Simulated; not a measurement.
Computed results, one entry a study.

**Surface bands of Cu(110), 9 layers, H below**

The cell holds 10 atoms: 9 Cu and 1 H. Its edges and angles: a = 3.610 Å, b = 2.553 Å, c = 29.111 Å, α = 90.0°, β = 90.0°, γ = 90.0°. Vacuum lies along c.

```
method                                                            : plane-wave DFT, PBE, built-in PAW (and 2 further levels or steps)
program                                                           : unnamed code
settings of one run                                               : cutoff 420 eV, 12×16×1 k-mesh, Fermi-Dirac occupations, smearing width 0.05 eV, surface Cu(110), 9 layers, H below
cost                                                              : 5 runs, 63 min in all on 4 threads of Arm Neoverse V1, shared host (the runs of this entry)
notes                                                             : The program’s warnings: xc potential rough in thin density. The in-plane lattice is held at a typed value, so part of the relaxation answers the strain against the functional’s own lattice constant. Image-potential states are missing at this level, since the potential falls off too fast in the vacuum.
work function, upper face                                         : 4.34 eV
work function, lower face                                         : 4.11 eV
largest split over 2k that stays linear in k                      : 0.175 eV Å
surface-weighted level nearest the Fermi level at S               : -0.392 eV
surface-weighted level nearest the Fermi level at Y               : -1.32 eV
surface-weighted level nearest the Fermi level at the zone centre : -1.37 eV
surface-weighted level nearest the Fermi level at X               : -1.46 eV
```

16 levels at the symmetry points, from 3 eV under the Fermi level to 2.0 eV over it, pass the bound for weight on the outer layers; the nearest lies at -0.39 eV at S. Levels are listed where the outer two layers of both faces together hold 0.3 more of the projected weight than an even spread would give them (0.9 at most); these levels are without spin-orbit coupling; free-electron-like surface states are only partly caught by such projections, and levels that are merely confined by the slab can pass too.

[Logs are printed without paths, hosts, clocks, repeated set-up lines and the standing remarks that a program may print on its own settings, such as how far it seeks lower states.]

[Hosts, paths, dates, database ids (printed as entryN), source tags and the programs' standing remarks are cut or masked in the printed files.]

[Maps of the electrostatic potential energy from the program leave out the sawtooth potential of an applied field or a dipole correction, so their vacuum need not be flat; planar profiles and work functions include it.]
